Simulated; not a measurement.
**SnC (honeycomb multilayer): band gap by G0W0 on PBEsol**

Wanted: the fundamental gap of SnC (honeycomb multilayer) with a many-body correction, and what it costs.

Program: an electronic-structure code. Level of theory: PBEsol, then G0W0 on it, plane waves, PAW. Results are calculated unless marked as measured.

## Step 1: Starting point

The cell holds 4 atoms: 2 Sn and 2 C. Cell: a = 3.686 Å, b = 3.686 Å, c = 28.100 Å, α = 90.0°, β = 90.0°, γ = 120.0°. Regions: layer 1 (SnC-hc), 2 atoms (1 Sn and 1 C); layer 2 (SnC-hc), 2 atoms (1 Sn and 1 C). Vacuum lies along c.

The structure was relaxed with PBEsol-D3(BJ). The runs that relaxed it are not among those shown. The Coulomb interaction is cut off across the vacuum.

## Step 2: Bands along the symmetry lines

The cheap functional maps the bands first; the places of the edges decide which points the dearer methods must see.

This step: DFT, PBEsol, plane waves, PAW; PAW set soft_1.

Contents of input.yaml:

```yaml
crystal:
  lattice:
    - [3.6860848955, 0.0, 0.0]
    - [-1.8430424477, 3.19224316, 0.0]
    - [0.0, 0.0, 28.1]
  atoms:
    - { symbol: Sn, position: [0.3333333333, 0.6666666667, 0.4568377378] }
    - { symbol: C, position: [0.6666666667, 0.3333333333, 0.4578987507] }
    - { symbol: Sn, position: [0.6666666667, 0.3333333333, 0.5431622622] }
    - { symbol: C, position: [0.3333333333, 0.6666666667, 0.5421012493] }
  periodic: [true, true, false]
kpoints:
  mp_grid: { grid: [6, 6, 1] }
  band_path:
    path:
      - [0, 0, 0]
      - [0.5, 0, 0]
      - [0.3333333333333, 0.3333333333333, 0]
      - [0, 0, 0]
    npoints: 10
hamiltonian:
  xc: pbesol
  pseudopotentials: { kind: paw, paw: { folder: soft_1 }, xc_functional: pbe }
scf:
  occupations: { method: fermi_dirac, width: 0.02 }
  n_extra_bands: 5
output:
  eigenvalues: true
  write_density: true
  write_potential: true
  elf: true
  volumetric_format: npy
```

Run with:

```bash
dft run input.yaml --threads 4 --pin off --max-ram 17510MiB --backend cpu --events-out ev --progress --plain --runs-dir out
```

Numbers of over 12 decimals in the logs are rounded to 6 here.

Log:

```text
scf.n_extra_bands = 5 over 18 filled bands (N_el = 36.0): the run solves 23 bands
Engine: dft, aarch64-unknown-linux-gnu
Pseudopotentials: kind: paw
Pseudopotential: Sn, paw, valence charge 14, recommended cutoff 420 eV (normal), soft_1/Sn.paw
Pseudopotential: C, paw, valence charge 4, recommended cutoff 420 eV (normal), soft_1/C.paw
Functional definition: PBEsol
  exchange = pbesol_x
  correlation = pbesol_c
Crystal: 4 atoms, lattice volume = 330.649 Å³
Basis set: ecut = 420 eV, 6477 PW (Γ)
Bands: 23, of which v1, the nominal top of the filled ones, is band 18 counted from 1 (17 counted from 0)
Symmetry: 12 space group operations
Space group: P-3m1 (ITA 164), of the structure as read, at distance tolerance 6.9e-5 Å
k-points: 7 of 36
Non-local potential: Sn, projectors of the file, l = 0: 2, l = 1: 2, l = 2: 2, l = 3: 1
Non-local potential: C, projectors of the file, l = 0: 2, l = 1: 2, l = 2: 1
PAW form: soft (Blöchl's): semilocal exchange-correlation on the pseudo side does not see the compensation charge
PAW frozen core: Sn, regenerated for the run's functional, and the local potential with it (the file was generated under x = pbe(κ = 0.804, μ = 0.219515), c = pbe(β = 0.066725))
PAW frozen core: C, regenerated for the run's functional, and the local potential with it (the file was generated under x = pbe(κ = 0.804, μ = 0.219515), c = pbe(β = 0.066725))
PAW one-centre angular grid: Sn, 590 points (default); XC on 64 Gauss nodes
PAW one-centre angular grid: C, 110 points (default); XC on 64 Gauss nodes
Initial density: superposition of atomic densities (neutral atoms: chi_scale 0, normalization atom)
Initial wavefunctions: pseudopotential atomic-orbital guess
Functional: x = pbesol(κ = 0.804, μ = 0.123457), c = pbesol(β = 0.046)
SCF iter   1: F=—  HF=-12392.389210 eV  |F-HF|=—  |Δ(HF+E_count)|=         —  Δρ=5.15e-2  dr2=1.58e1  ethr=3.10e-3  ⟨swp⟩=14.3  Hψ=1287  notcnv=0
preconditioner: auto → none  [insulator: Δε(μ)=2.102 eV  Ē_g=17.756 eV  σ=0.020 eV  W_gap=1.00  n_scr=16 (ndim 8)  ℏωp=12.3 eV  f_vac=0.741  D(μ)=0.00/eV (n_scr^D=0)  ε∞_Penn≈1.5]
SCF iter   2: F=—  HF=-12389.834493 eV  |F-HF|=—  |Δ(HF+E_count)|=    2.55e0  Δρ=3.60e-2  dr2=7.36e0  ethr=3.10e-3  ⟨swp⟩=6.4  Hψ=596  notcnv=0  defer=7
SCF iter   3: F=—  HF=-12388.226134 eV  |F-HF|=—  |Δ(HF+E_count)|=    1.61e0  Δρ=8.43e-3  dr2=3.17e-1  ethr=3.10e-3  ⟨swp⟩=4.1  Hψ=488  notcnv=0  defer=5
SCF iter   4: F=—  HF=-12388.156756 eV  |F-HF|=—  |Δ(HF+E_count)|=   6.94e-2  Δρ=4.59e-3  dr2=4.79e-2  ethr=8.82e-4  ⟨swp⟩=5.0  Hψ=429  notcnv=0  defer=5
SCF iter   5: F=—  HF=-12388.153015 eV  |F-HF|=—  |Δ(HF+E_count)|=   3.74e-3  Δρ=7.65e-4  dr2=1.04e-2  ethr=1.33e-4  ⟨swp⟩=4.7  Hψ=355  notcnv=0  defer=5
SCF iter   6: F=—  HF=-12388.150577 eV  |F-HF|=—  |Δ(HF+E_count)|=   2.44e-3  Δρ=1.97e-4  dr2=2.29e-4  ethr=2.89e-5  ⟨swp⟩=4.6  Hψ=348  notcnv=0  defer=5
SCF iter   7: F=—  HF=-12388.150606 eV  |F-HF|=—  |Δ(HF+E_count)|=   2.86e-5  Δρ=7.89e-5  dr2=1.34e-5  ethr=6.37e-7  ⟨swp⟩=3.4  Hψ=362  notcnv=0  defer=5
SCF iter   8: F=—  HF=-12388.150652 eV  |F-HF|=—  |Δ(HF+E_count)|=   4.56e-5  Δρ=3.08e-5  dr2=5.56e-6  ethr=3.73e-8  ⟨swp⟩=3.1  Hψ=352  notcnv=0  defer=5
SCF iter   9: F=—  HF=-12388.150650 eV  |F-HF|=—  |Δ(HF+E_count)|=   1.32e-6  Δρ=9.41e-6  dr2=3.25e-7  ethr=1.54e-8  ⟨swp⟩=3.1  Hψ=300  notcnv=0  defer=5
SCF iter  10: F=-12388.150650 eV  HF=-12388.150650 eV  |F-HF|=2.50e-9  |Δ(HF+E_count)|=   8.05e-8  Δρ=1.10e-6  dr2=3.96e-9  ethr=2.78e-10  ⟨swp⟩=16.4  Hψ=936  notcnv=0
SCF 1 converged in 10 iterations: F = -12388.150650 eV  dr2 = 3.96e-9
  greatest PAW one-centre occupation: 0.992 electrons in one spin orbital (limit 2), on the Sn atom at site 2 (counted from 0), in its partial waves of l = 2
NSCF: frozen V_eff on 31 k-points
WARN: The output density's exchange-correlation potential varies sharply where the density is thin. Do not read a vacuum level from v_tot or v_xc, or from such a field of the output density. On a cell that repeats whose density bears no net charge and no dipole along the vacuum's axis use v_es (v_loc + v_h of the components); under efield.dipole_correction with no amplitude use v_es + v_field, which holds any externa [...]
SCF converged after 10 iterations
Free energy (F): -12388.150650 eV
Harris-Foulkes:  -12388.150650 eV  (|F-HF|=2.50e-9)
Internal energy: -12388.150650 eV  (E = F + TS)
E sigma→0 (E₀):  -12388.150650 eV
Fermi energy:    -3.796430 eV
--- Per-component energies (eV) ---
  E_band       = -658.824732
  E_kinetic    = 506.968477
  E_local      = -57314.991479  (includes V_loc(G=0)·N_el)
  E_nonlocal   = 342.111019
  E_hartree    = 28374.047193
  E_xc         = -340.792144
  E_vxc        = -274.018449  (∫ρ·V_xc dr)
  E_paw        = -8786.956689  (= ΣΔE_a)
  E_vpaw       = -666.986054  (= ΣTr[D̂ρ^β])
  E_aug_tail   = 0.000607  (compensation charges beyond the density's cutoff)
  E_ewald      = 24830.850485
  E_core_change = 0.611880  (= ΣΔE_core)
  E_smearing   = -0.000000  (= −TS)
  E_closure    = 0.000000  (closes the sum)
  Σ components = -12388.150650   (vs F -12388.150650, Δ=0.00e0)
--- Band table (eV; the first three rows and the last of 7) ---
  k-point 0: bands = [... 14 lower, -5.8787, -5.8787, -4.6765, -4.6765, -3.3720, -2.2080, -1.1649 (-1.1650°), -0.3549, ... 1 higher]
  k-point 1: bands = [... 14 lower, -6.6341, -6.4879, -5.1295, -4.7760, -2.0604, -1.5175 (-1.5175°), -1.3713 (-1.3713°), 0.0283, ... 1 higher]
  k-point 2: bands = [... 14 lower, -7.3954, -7.2906, -5.9038, -4.5672, -2.4461, -1.3557, -1.3110, 0.7984, ... 1 higher]
  k-point 6: bands = [... 14 lower, -9.8533, -8.0034, -5.3942, -5.3942, -0.9105, -0.9105, 1.3788, 2.0213, ... 1 higher]
  ° read free of the cell's end (the report's vacuum.weakly_bound_levels)
```

Wall time 3 s (4 threads of Arm Neoverse V1, shared host); peak memory 0.58 GiB.

This step gave:

| Item | Value |
| --- | --- |
| filled bands | 18 |
| gap | 0.8428 eV |
| valence top at | k = (0.200, 0.200, 0.000) |
| conduction bottom at | Γ |
| least direct gap | 1.304 eV |
| cell height | 28.1 Å |
| thickness between outer atoms | 2.426 Å |
| ionisation potential (top face) | 4.215 eV |
| electron affinity (top face) | 3.372 eV |

The gap is indirect, with the least direct gap 0.46 eV higher.

Electronic bands along the path, in eV, zero at the top of the highest nominally filled band:

| point | band 15 | band 16 | band 17 | band 18 | band 19 | band 20 | band 21 | band 22 |
| --- | --- | --- | --- | --- | --- | --- | --- | --- |
| Γ | -1.66 | -1.66 | -0.46 | -0.46 | 0.84 | 2.01 | 3.05 | 3.86 |
| halfway | -3.48 | -2.76 | -1.32 | -0.34 | 2.29 | 2.70 | 2.79 | 4.71 |
| M | -3.55 | -2.17 | -2.02 | -0.78 | 1.14 | 2.83 | 3.75 | 4.36 |
| halfway | -4.75 | -3.01 | -1.90 | -0.64 | 2.18 | 3.53 | 4.48 | 4.89 |
| K | -5.64 | -3.79 | -1.18 | -1.18 | 3.30 | 3.30 | 5.59 | 6.24 |
| halfway | -3.61 | -3.23 | -1.97 | -0.04 | 2.43 | 3.13 | 3.85 | 4.12 |
| Γ | -1.66 | -1.66 | -0.46 | -0.46 | 0.84 | 2.01 | 3.05 | 3.86 |

Electrostatic potential energy in the ca plane at fractional y = 0.333, with atoms of C and Sn within 0.2 Å of it. With pseudopotentials it is smooth inside the atoms' cores, unlike the true potential.

Values in eV, 6 rows by 16 columns, each cell a mean:
```
  0   0   0   0   0   0   0  -4 -10  -7 -25 -12  -1   0   0   0
  0   0   0   0   0   0   0 -15 -28 -16 -10 -21  -2   0   0   0
  0   0   0   0   0   0   0 -12 -24 -14 -18 -20  -2   0   0   0
  0   0   0   0   0   0   0  -4  -7  -5 -17  -7  -1   0   0   0
  0   0   0   0   0   0  -1  -7 -11  -3  -4  -1   0   0   0   0
  0   0   0   0   0   0  -1  -6  -9  -3  -5  -2   0   0   0   0
```
Columns run along c (16.0 Å, from fractional 0.17 to 0.74 of the cell; values clipped at the 3rd and 97th percentile), rows up along a (3.7 Å). Atoms in or near the plane, at fractional coordinates: C at (0.46, 0.67), Sn at (0.54, 0.67).

ELF in the ca plane at fractional y = 0.333, with atoms of C and Sn within 0.2 Å of it. It is the smooth field of the valence electrons, not physical close to the nuclei.

Values, 6 rows by 16 columns, each cell a mean:
```
0.00 0.00 0.00 0.00 0.00 0.03 0.23 0.66 0.66 0.27 0.23 0.31 0.16 0.01 0.00 0.00
0.00 0.00 0.00 0.00 0.00 0.04 0.31 0.67 0.51 0.41 0.03 0.25 0.21 0.02 0.00 0.00
0.00 0.00 0.00 0.00 0.00 0.04 0.30 0.70 0.62 0.39 0.07 0.27 0.20 0.01 0.00 0.00
0.00 0.00 0.00 0.00 0.00 0.02 0.20 0.56 0.54 0.23 0.32 0.35 0.13 0.01 0.00 0.00
0.00 0.00 0.00 0.00 0.00 0.01 0.14 0.30 0.25 0.21 0.51 0.40 0.09 0.01 0.00 0.00
0.00 0.00 0.00 0.00 0.00 0.01 0.14 0.34 0.28 0.19 0.47 0.40 0.10 0.01 0.00 0.00
```
Columns run along c (16.0 Å, from fractional 0.17 to 0.74 of the cell), rows up along a (3.7 Å). Atoms in or near the plane, at fractional coordinates: C at (0.46, 0.67), Sn at (0.54, 0.67).

## Step 3: The quasiparticle correction

G0W0 replaces the xc potential by the self-energy, built once from these orbitals. Only a window of levels is corrected, while the sums run over the empty bands that the input names. This step takes PAW set soft_1 files.

This step: G0W0 on PBEsol, plane waves, PAW; PAW set soft_1.

input.yaml, the sections that differ from step 2:

```yaml
kpoints:
  mp_grid: { grid: [6, 6, 1] }
scf:
  occupations: { method: fixed }
  convergence: { dr2_threshold: 1.0e-10 }
gw:
  n_empty_bands: 393
  ecut_chi: 65.0
  qp_bands: [v2, c2]
  qp_kpoints: band_edges
  screening: { model: contour_deformation }
# crystal, hamiltonian: as in step 2
# output: removed
```

Log:

```text
[...]
Crystal: 4 atoms, lattice volume = 330.649 Å³
Basis set: ecut = 420 eV, 6477 PW (Γ)
Bands: 22, of which v1, the nominal top of the filled ones, is band 18 counted from 1 (17 counted from 0)
Symmetry: 12 space group operations
[...]
k-points: 7 of 36
[...]
SCF iter   1: F=—  HF=-12392.389485 eV  |F-HF|=—  |Δ(HF+E_count)|=         —  Δρ=5.15e-2  dr2=1.58e1  ethr=3.10e-3  ⟨swp⟩=7.6  Hψ=902  notcnv=0  defer=14
[...]
SCF iter  12: F=-12388.150650 eV  HF=-12388.150650 eV  |F-HF|=1.42e-10  |Δ(HF+E_count)|=  1.51e-10  Δρ=1.41e-7  dr2=9.53e-11  ethr=1.00e-12  ⟨swp⟩=14.9  Hψ=968  notcnv=0
SCF 1 converged in 12 iterations: F = -12388.150650 eV  dr2 = 9.53e-11
[...]
NSCF: frozen V_eff on 7 k-points
G₀W₀ screening: q 1/7
[... further progress lines ...]
SCF converged after 12 iterations
Free energy (F): -12388.150650 eV
[...]
Internal energy: -12388.150650 eV  (E = F + TS)
E sigma→0 (E₀):  -12388.150650 eV
Fermi energy:    -4.256573 eV
[...]
--- Band table (eV; the first three rows and the last of 7) ---
  k-point 0: bands = [... 14 lower, -5.8786, -5.8786, -4.6764, -4.6764, -3.3719, -2.2079, -1.1648, -0.3548]
  k-point 1: bands = [... 14 lower, -6.6340, -6.4878, -5.1294, -4.7759, -2.0603, -1.5174 (-1.5174°), -1.3712, 0.0283]
  k-point 2: bands = [... 14 lower, -7.3953, -7.2905, -5.9036, -4.5671, -2.4460, -1.3556, -1.3109, 0.7984]
  k-point 6: bands = [... 14 lower, -9.8532, -8.0033, -5.3941, -5.3941, -0.9104, -0.9104, 1.3789, 2.0214]
  ° read free of the cell's end (the report's vacuum.weakly_bound_levels)
--- G₀W₀: contour deformation, 7 samples at zero and on the imaginary axis and 2 off it, 36 q-points, 393 empty bands' worth ---
  eigenvalues of the whole cell's RPA ε∞ on this k-mesh (on a slab, of 1 + 4πα/V) = 1.1776, 4.1789, 4.1789; static W/v taken at q = 0 is 0.452261
  bands read: the sum over 411 bands ends inside a degenerate multiplet in 2 slots, whose members it reads at an even weight; the widest, k=0: bands 411 to 412 (counted from 1) at 1/2 each
  gw.qp_kpoints: band_edges: 7 of 7 stored k-points solved, in 1 pass; an edge of the gap read off the rows below is read off those points alone
    ik  band        ε_KS         Σx   Σc(E_QP)       V_xc       Z   E_QP_lin       E_QP  E_QP is
     0    17     -4.6764   -18.2724     1.7214   -16.4201  0.7096    -4.8082    -4.8073  root
     0    18     -4.6764   -18.2724     1.7214   -16.4201  0.7096    -4.8082    -4.8073  root
     0    19     -3.3719   -10.6030    -3.2069   -14.4486  0.7250    -2.7043    -2.7331  root
     0    20     -2.2079    -8.7298    -3.5264   -12.9056  0.7370    -1.5291    -1.5585  root
     1    17     -5.1294   -18.0162     1.8754   -15.9758  0.7060    -5.2958    -5.2944  root
     1    18     -4.7759   -16.0602     1.7277   -14.1113  0.6996    -4.9999    -4.9970  root
     1    19     -2.0603    -9.7692    -3.3963   -13.8020  0.7138    -1.3977    -1.4239  root
     1    20     -1.5174    -9.2730    -3.9168   -13.9056  0.7206    -0.7602    -0.8016  root
     2    17     -5.9036   -17.7068     2.1752   -15.3195  0.6971    -6.1185    -6.1157  root
     2    18     -4.5671   -16.1170     1.6582   -14.2597  0.6989    -4.7684    -4.7662  root
     2    19     -2.4460    -9.1603    -3.4474   -13.1880  0.7207    -1.8421    -1.8656  root
     2    20     -1.3556    -9.0087    -3.9033   -13.5592  0.7064    -0.6776    -0.7083  root
     3    17     -6.2382   -17.5959     2.3070   -15.0613  0.6930    -6.4685    -6.4657  root
     3    18     -4.9995   -16.2968     1.9723   -14.0815  0.6894    -5.2465    -5.2426  root
     3    19     -3.0736    -8.9150    -3.4122   -12.8643  0.7340    -2.5182    -2.5365  root
     3    20     -1.3839    -9.1848    -3.9843   -13.8312  0.7207    -0.6803    -0.7218  root
     4    17     -6.1852   -17.4134     2.2041   -14.9703  0.6927    -6.4278    -6.4242  root
     4    18     -4.2566   -16.2448     1.6908   -14.3694  0.7002    -4.4430    -4.4412  root
     4    19     -1.7877    -7.2509    -3.4924   -11.2249  0.7183    -1.2895    -1.3061  root
     4    20     -1.0868    -8.8634    -3.8146   -13.3277  0.6972    -0.4132    -0.4371  root
     5    17     -6.4459   -15.9501     2.3615   -13.2863  0.6880    -6.7600    -6.7481  root
     5    18     -4.5842   -16.3942     1.8114   -14.3830  0.6946    -4.7861    -4.7839  root
     5    19     -2.0164    -8.3365    -3.5878   -12.4663  0.7204    -1.4536    -1.4743  root
     5    20     -0.7570    -8.4726    -4.0405   -13.1492  0.7253    -0.0619    -0.1209  root
     6    17     -5.3941   -16.0757     1.9848   -13.8433  0.6820    -5.6455    -5.6416  root
     6    18     -5.3941   -16.0757     1.9848   -13.8433  0.6820    -5.6455    -5.6416  root
     6    19     -0.9104    -8.2385    -3.8997   -12.7221  0.6938    -0.3021    -0.3265  root
     6    20     -0.9104    -8.2385    -3.8997   -12.7221  0.6938    -0.3021    -0.3265  root
```

It took 2 min on 4 threads; peak memory 2.3 GiB.

Numbers from this step:

```
bands summed                                 : 411
plane waves in the screening matrix          : 427
q-points in the mesh                         : 36
G0W0 gap on the mesh                         : 1.708 eV
k of the valence top                         : 0.1667, 0.1667, 0
k of the conduction bottom                   : 0, 0, 0
starting gap on the mesh                     : 0.8847 eV
Z at the valence top                         : 0.7002
Z at the conduction bottom                   : 0.7250
least direct G0W0 gap on the computed points : 2.074 eV
```

The gap on the mesh goes from 0.88 eV to 1.71 eV, a correction of +0.82 eV. Between the two edge states, bare exchange in place of the xc potential would open the gap by 5.72 eV, and correlation takes back 4.90 eV. The start differs from the 0.84 eV found before because this mesh misses an edge.

[end of part 1 of 2]

[Paths, hosts, dates, memory and timing lines, banners, echoed tables and standing remarks are left out of the program output.]

[Logs are printed without paths, hosts, clocks, repeated set-up lines and the standing remarks that a program may print on its own settings, such as how far it seeks lower states.]

[Runs of the session that timed out or met a known fault of the program may be left out.]

[Cells called generated may have been cut or substituted from an entry of the Crystallography Open Database or the Materials Project.]

[Hosts, paths, dates, database ids (printed as entryN), source tags and the programs' standing remarks are cut or masked in the printed files.]
